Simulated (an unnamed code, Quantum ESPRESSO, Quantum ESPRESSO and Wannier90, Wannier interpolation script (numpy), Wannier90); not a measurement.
# free-standing square Ti monolayer, spacing 2.603 A: anomalous Hall and Nernst conductivities from Wannier functions

Wanted: a Wannier model of free-standing square Ti monolayer, spacing 2.603 A with spin–orbit coupling, checked against the run, and its Hall response.

Calculated with Quantum ESPRESSO and Wannier90; PBE, plane waves, spinors with spin–orbit coupling; Wannier interpolation.

Most raw output is cut from this account.

## Step 1: Set-up

The cell holds 1 atom: 1 Ti. Its edges and angles: a = 2.603 Å, b = 2.603 Å, c = 14.000 Å, α = 90.0°, β = 90.0°, γ = 90.0°. model lattice. Vacuum lies along c.

 

## Step 2: The state with spin–orbit coupling

Anomalous and spin Hall currents need spin–orbit coupling here, so the states are spinors from the start. The run fixes the density and the energy scale for the windows of the Wannier step. With the coupling on, the direction of the moments lowers the symmetry and decides which components may be finite.

Starting order: parallel moments, majority spin along (0.00, 0.00, 1.00).

The input, scf.in:

```
&control
  calculation = 'scf', prefix = 'w', outdir = './tmp', pseudo_dir = './pseudo'
/
&system
  ibrav = 0, nat = 1, ntyp = 1
  ecutwfc = 71
  occupations = 'smearing', smearing = 'fd', degauss = 0.003675
  nbnd = 29
  noncolin = .true., lspinorb = .true.
  starting_magnetization(1) = 0.125, angle1(1) = 0.0000, angle2(1) = 0.0000
/
&electrons
  conv_thr = 1e-09, mixing_beta = 0.4, mixing_mode = 'plain', electron_maxstep = 100
/
CELL_PARAMETERS angstrom
 2.60300000 0.00000000 0.00000000
 0.00000000 2.60300000 0.00000000
 0.00000000 0.00000000 14.00000000
ATOMIC_SPECIES
 Ti 1.0 Ti.upf
ATOMIC_POSITIONS crystal
 Ti 0.00000000 0.00000000 0.50000000
K_POINTS automatic
 8 8 1 0 0 0
```

Command:

```bash
$ OMP_NUM_THREADS=1 mpirun -n 2 pw.x -nk 2 -in scf.in > scf.out
```

It took 65 s on 2 MPI ranks of Arm Neoverse V2, shared host; 2.2 min of CPU time.

This step gave:

```yaml
fermi_energy: -0.8345 eV
magnetization: 0, 0, 1.04 μB
absolute_magnetization: 1.04 μB
```

Spin moment in the sphere by atom:

```csv
atom,x (μB),y (μB),z (μB),size
Ti1,0.000,0.000,0.590,0.590
```

The run ends ferromagnetic, in the typed pattern.

## Step 3: States along a path

A path that lies mostly off the mesh serves as the test of the interpolation.

The input, bands.in:

```
&control
  calculation = 'bands', prefix = 'w', outdir = './tmp', pseudo_dir = './pseudo', verbosity = 'low'
/
&system
  ibrav = 0, nat = 1, ntyp = 1
  ecutwfc = 71
  occupations = 'smearing', smearing = 'fd', degauss = 0.003675
  nbnd = 29
  noncolin = .true., lspinorb = .true.
  starting_magnetization(1) = 0.125, angle1(1) = 0.0000, angle2(1) = 0.0000
/
&electrons
  conv_thr = 1e-09, mixing_beta = 0.4, mixing_mode = 'plain', electron_maxstep = 100, diago_full_acc = .true.
/
CELL_PARAMETERS angstrom
 2.60300000 0.00000000 0.00000000
 0.00000000 2.60300000 0.00000000
 0.00000000 0.00000000 14.00000000
ATOMIC_SPECIES
 Ti 1.0 Ti.upf
ATOMIC_POSITIONS crystal
 Ti 0.00000000 0.00000000 0.50000000
K_POINTS crystal_b
4
 0.00000000 0.00000000 0.00000000 10
 0.00000000 0.50000000 0.00000000 10
 0.50000000 0.50000000 0.00000000 10
 0.00000000 0.00000000 0.00000000 10
```

Command:

```bash
$ OMP_NUM_THREADS=1 mpirun -n 2 pw.x -nk 2 -in bands.in > bands.out
```

Run time: 59 s. Hardware: 2 MPI ranks.

## Step 4: States on the Wannier mesh

This interface needs every point of a uniform mesh, without symmetry, and many empty states for the outer window.

The input, nscf.in:

```
&control
  calculation = 'nscf', prefix = 'w', outdir = './tmp', pseudo_dir = './pseudo', verbosity = 'low'
/
&system
  ibrav = 0, nat = 1, ntyp = 1
  ecutwfc = 71
  occupations = 'smearing', smearing = 'fd', degauss = 0.003675
  nbnd = 89
  noncolin = .true., lspinorb = .true.
  starting_magnetization(1) = 0.125, angle1(1) = 0.0000, angle2(1) = 0.0000
  nosym = .true., noinv = .true.
/
&electrons
  conv_thr = 1e-09, mixing_beta = 0.4, mixing_mode = 'plain', electron_maxstep = 100, diago_full_acc = .true.
/
CELL_PARAMETERS angstrom
 2.60300000 0.00000000 0.00000000
 0.00000000 2.60300000 0.00000000
 0.00000000 0.00000000 14.00000000
ATOMIC_SPECIES
 Ti 1.0 Ti.upf
ATOMIC_POSITIONS crystal
 Ti 0.00000000 0.00000000 0.50000000
K_POINTS crystal
25
 0.0000000000 0.0000000000 0.0000000000 0.04000000
 0.0000000000 0.2000000000 0.0000000000 0.04000000
 0.0000000000 0.4000000000 0.0000000000 0.04000000
 ... (the rest of the uniform mesh)
```

Command:

```bash
$ OMP_NUM_THREADS=1 mpirun -n 2 pw.x -nk 2 -in nscf.in > nscf.out
```

Elapsed: 3.2 min, on 2 MPI ranks; 6.4 min of CPU time.

## Step 5: The interface to Wannier90

Overlaps between neighbouring points give spreads and the position operator; the spin matrices serve the spin current.

The input, pw2wan.in:

```
&inputpp
  outdir = './tmp', prefix = 'w', seedname = 'w'
  write_mmn = .true., write_amn = .true., write_spn = .true., spn_formatted = .true.
/
```

Command:

```bash
$ OMP_NUM_THREADS=1 mpirun -n 2 pw2wannier90.x -in pw2wan.in > pw2wannier90.out
```

Elapsed: 29 s, on 2 MPI ranks; 58 s of CPU time.

## Step 6: Wannier90

The subspace is chosen for smoothness across the zone with the frozen states kept; with no localisation steps the functions are the projections of the trial orbitals on that subspace.

The input, w.win:

```
num_wann = 18
num_bands = 81
exclude_bands = 1-8
dis_win_max = 26.81
dis_froz_max = 2.17
dis_num_iter = 100
dis_conv_tol = 1e-7
dis_mix_ratio = 0.8
num_iter = 0
conv_tol = 1e-6
conv_window = 4
num_print_cycles = 50
guiding_centres = true
spinors = true
spn_formatted = true
write_u_matrices = true
begin projections
f=0.000000,0.000000,0.500000:s;p;d
end projections
begin unit_cell_cart
ang
 2.60300000 0.00000000 0.00000000
 0.00000000 2.60300000 0.00000000
 0.00000000 0.00000000 14.00000000
end unit_cell_cart
begin atoms_frac
Ti 0.00000000 0.00000000 0.50000000
end atoms_frac
mp_grid = 5 5 1
begin kpoints
 0.0000000000 0.0000000000 0.0000000000
 0.0000000000 0.2000000000 0.0000000000
 0.0000000000 0.4000000000 0.0000000000
 ... (the rest of the uniform mesh)
end kpoints
```

Command:

```bash
$ OMP_NUM_THREADS=1 mpirun -n 2 wannier90.x w > wannier90.out
```

Numbers from this step:

| Property | Result |
| --- | --- |
| gauge-invariant spread | 19.44 Å² |
| diagonal spread | 3.252 Å² |
| off-diagonal spread | 11.94 Å² |
| total spread | 34.63 Å² |

## Step 7: Check of the interpolation

Before any sum the model is held against the path.

The input, w.win:

```
(the same file with)
geninterp = true
```

Command:

```bash
$ OMP_NUM_THREADS=1 postw90.x w > geninterp.out
```

Wannier model against the run's bands. The electronic bands at the labelled points (eV, zero at the Fermi level; # counts the bands kept):

```csv
point,#1,#2,#3,#4,#5,#6,#7,#8
Γ,-4.30,-3.76,-1.56,-0.88,-0.72,-0.28,-0.05,0.56
halfway,-2.91,-2.34,-0.78,-0.71,-0.02,0.19,0.23,0.86
X,-1.39,-1.23,-0.74,-0.60,0.99,1.71,1.91,1.93
halfway,-1.11,-0.93,-0.81,-0.07,0.85,0.98,1.49,1.59
M,-2.41,-2.18,-0.25,-0.23,0.59,0.60,1.95,2.59
halfway,-1.76,-1.36,-0.47,0.36,0.53,0.66,0.99,1.21
Γ,-4.30,-3.76,-1.56,-0.88,-0.72,-0.28,-0.05,0.56
```

The same for DFT:

```csv
point,#1,#2,#3,#4,#5,#6,#7,#8
Γ,-4.30,-3.76,-1.56,-0.88,-0.72,-0.28,-0.05,0.56
X,-1.46,-1.22,-0.63,-0.58,0.98,1.32,1.71,1.83
M,-2.41,-2.17,-0.24,-0.22,0.61,0.62,1.95,2.59
Γ,-4.30,-3.76,-1.56,-0.88,-0.72,-0.28,-0.05,0.56
```

This step gave:

```yaml
miss_along_the_path_near_the_fermi_energy_r_m_s: 0.0554 eV
miss_along_the_path_near_the_fermi_energy_largest: 0.3334 eV
```

## Step 8: Hall conductivity by postw90

postw90 sums the same curvature point by point at zero temperature, here on a coarse mesh as a check of size and sign.

The input, w.win:

```
(the same file with)
berry = true
berry_task = ahc
berry_kmesh = 60 60 1
berry_curv_adpt_kmesh = 5
berry_curv_adpt_kmesh_thresh = 50
fermi_energy_min = -1.8345
fermi_energy_max = 0.1655
fermi_energy_step = 0.1
```

Command:

```bash
$ OMP_NUM_THREADS=1 mpirun -n 2 postw90.x w > ahc.out
```

T = 0 K, mesh [60, 60, 1]. The anomalous Hall conductivity, xy by shift of the Fermi energy, zero at the Fermi energy typed for the model:

```csv
shift of the Fermi energy (eV),"anomalous Hall conductivity, xy (e²/h)"
-1.000,-0.001
-0.900,-0.01
-0.800,-0.05
-0.700,0.014
-0.600,0.021
-0.500,0.034
-0.400,0.066
-0.300,0.154
-0.200,0.517
-0.100,0.171
0.000,0.058
0.100,0.012
0.200,-0.007
0.300,-0.072
0.400,-0.017
0.500,-0.073
0.600,-0.98
0.700,-0.113
0.800,-0.035
0.900,-0.034
1.000,0.038
```

The scan is centred on the Fermi energy typed for the model. At zero temperature and on this coarse mesh it is a rough check.

## Step 9: Interpolation on dense meshes

The Berry curvature peaks sharply where spin–orbit coupling splits states near the Fermi energy, so the sum is repeated on finer meshes, and a temperature smooths the occupation step.

A script takes Wannier90's subspace and gauge as they are, with no iterations of its own, and reads the exact spin matrices. Pairs of states closer than 0.02 eV are damped in the spin and orbital sums (the key broadening serves the optics alone). Meshes are rounded to multiples of the Wannier mesh, and the results are averaged over the point group, which imposes its zeros and equalities. The cell holds 14.0 Å along the normal, vacuum included. Logs give S/cm of that cell; tables and results give the sheet's conductance, and components with a current or field along the normal have no meaning. The axis is that of the majority spin, which the programs print as a positive magnetization.

The input, berry.in:

```
seed = w
model = wannier90
reduce_mesh = true
fermi_energy = -0.83453
temperature = 300
threads = 2
electrons = 4
moments = -0.000 -0.000 0.590
meshes = 65 65 1  135 135 1  200 200 1
outer_window = -5.33 26.81
frozen_window = -5.33 2.17
broadening = 0.1
plane = -0.5 -0.5 -0.0  1 0 0  0 1 0
plane_points = 61
node_window = 0.2
node_mesh = 14
```

Command:

```bash
$ python berry.py berry.in
```

Elapsed: 4.8 s, on 2 threads; peak memory 0.13 GiB.

The model misses the run's bands near the Fermi energy by more than 50 meV r.m.s. or 400 meV, so its sums are not taken as properties.

Read from the output:

```yaml
least_singular_value_of_the_projections: 0.09290
miss_along_the_path_near_the_fermi_energy_r_m_s: 0.0554 eV
miss_along_the_path_near_the_fermi_energy_largest: 0.3334 eV
```

## Step 10: Results

| Quantity | Value |
| --- | --- |
| Hall conductivities | none obtained |

What this shows: No Hall value is taken from this chain: the model missed its limits, as told above.

[Logs and program files are shortened in this print: banners, set-up blocks, solver, clock and traceback lines can be left out without a mark of their own.]

[Logs are printed without paths, hosts, clocks, repeated set-up lines and the standing remarks that a program may print on its own settings, such as how far it seeks lower states.]

[Hosts, paths, dates, database ids (printed as entryN), source tags and the programs' standing remarks are cut or masked in the printed files.]

[Where a cell is said to come from a database of computed structures, the database is the Materials Project.]

[Lattice constants of own cells that a recipe calls measured were typed without a cited source.]

[This study's Quantum ESPRESSO runs used version 7.5.]
